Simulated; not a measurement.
## Random zinc-blende (Ga, In, Al)As solid solution (64 atoms): a reference run and its variants

The cell holds 64 atoms: 10 In, 32 As, 11 Ga and 11 Al. Its edges and angles: a = 11.554 Å, b = 11.554 Å, c = 11.554 Å, α = 90.0°, β = 90.0°, γ = 90.0°. It derives from GaAs and InAs and AlAs. Zinc-blende lattice (a = 5.777 Å, the mean of the end members), 2 x 2 x 2 cells, metal sites filled at random with 11 Ga, 10 In, 11 Al; every coordinate displaced by a Gaussian of 0.07 Å.

Geometry: as built.

Reference run: Kohn-Sham DFT, PBE, PAW (set soft_2), plane waves, cutoff 420 eV, Γ point, gaussian smearing of 0.025 eV.

```
r.m.s. force component                           : 1.095 eV/Å
pressure                                         : 5.298 GPa
gap (highest filled to lowest empty level) : 0.3472 eV
SCF cycles                                       : 8
time                                             : 7.2 s on 8 threads of AMD EPYC 9R45, shared host
```

Q: Estimate how much each variant changes the results, and its time and memory.
- functional BLYP
- cutoff 200 eV
- k-mesh 2×2×2
- cutoff 600 eV
- support functions high
- norm-conserving potentials (1143 eV)
- scf.mixing.preconditioner = "none"

Each row is set against the plane-wave reference (Kohn-Sham DFT, PBE, PAW (set soft_2), plane waves; r.m.s. force component 1.09 eV/Å). Energies are set beside the reference only for runs with its functional, potentials and electron count. The program adds a Pulay correction for the finite basis to its stress, so pressure follows the cutoff otherwise than in a code without one. Times are for 8 threads of AMD EPYC 9R45, shared host. The reference's time includes grids, which some other runs skip.

| run | Δ force, r.m.s. (meV/Å) | share of r.m.s. force (%) | Δ energy (meV/atom) | Δ pressure (GPa) | Δ gap (eV) | cycles | time | host memory (GiB) |
| --- | --- | --- | --- | --- | --- | --- | --- | --- |
| reference | - | - | - | - | - | 8 | 7.2 s | 2.4 |
| functional BLYP | 52.8 | 4.82 | - | 3.04 | -0.0849 | 9 | 7 s | 2.4 |
| cutoff 200 eV | 117 | 10.6 | 5225 | 1.54 | -0.211 | 11 | 3.3 s | 1.2 |
| k-mesh 2×2×2 | 28.2 | 2.57 | -78.0 | -0.192 | 0.0276 | 9 | 64 s | 11 |
| cutoff 600 eV | 0.235 | 0.0215 | -1.01 | -0.0017 | 2.0e-4 | 8 | 10 s | 3.7 |
| support functions high | 0.271 | 0.0247 | -1.13 | -0.0022 | 3.0e-4 | 22 | 1.8 min | 5.3 |
| norm-conserving potentials (1143 eV) | 5.31 | 0.485 | - | 0.0749 | -0.0019 | 10 | 23 s | 7.4 |
| scf.mixing.preconditioner = "none" | 0.007 | 6.0e-4 | 0 | 0 | 0 | 11 | 7.4 s | 2.4 |

Among the changes of functional, dispersion, potentials or spin set against this reference, functional BLYP moves the forces most, by 53 meV/Å r.m.s. (4.8 %). Among numerical settings the force difference runs from 0.007 meV/Å (scf.mixing.preconditioner = "none") to 117 meV/Å (cutoff 200 eV). The tighter setting k-mesh 2×2×2 moves forces by 2.6 %, so the reference isn't converged in that respect. At 64 atoms the run with support functions high takes roughly 15 times the time of plane waves (whose run also made extra analyses, so the like-for-like ratio is larger), in 22 SCF cycles against 8. Differences between support functions and plane waves include what basis error the plane-wave run still has. 

[Logs are printed without paths, hosts, clocks, repeated set-up lines and the standing remarks that a program may print on its own settings, such as how far it seeks lower states.]

[Hosts, paths, dates, database ids (printed as entryN), source tags and the programs' standing remarks are cut or masked in the printed files.]
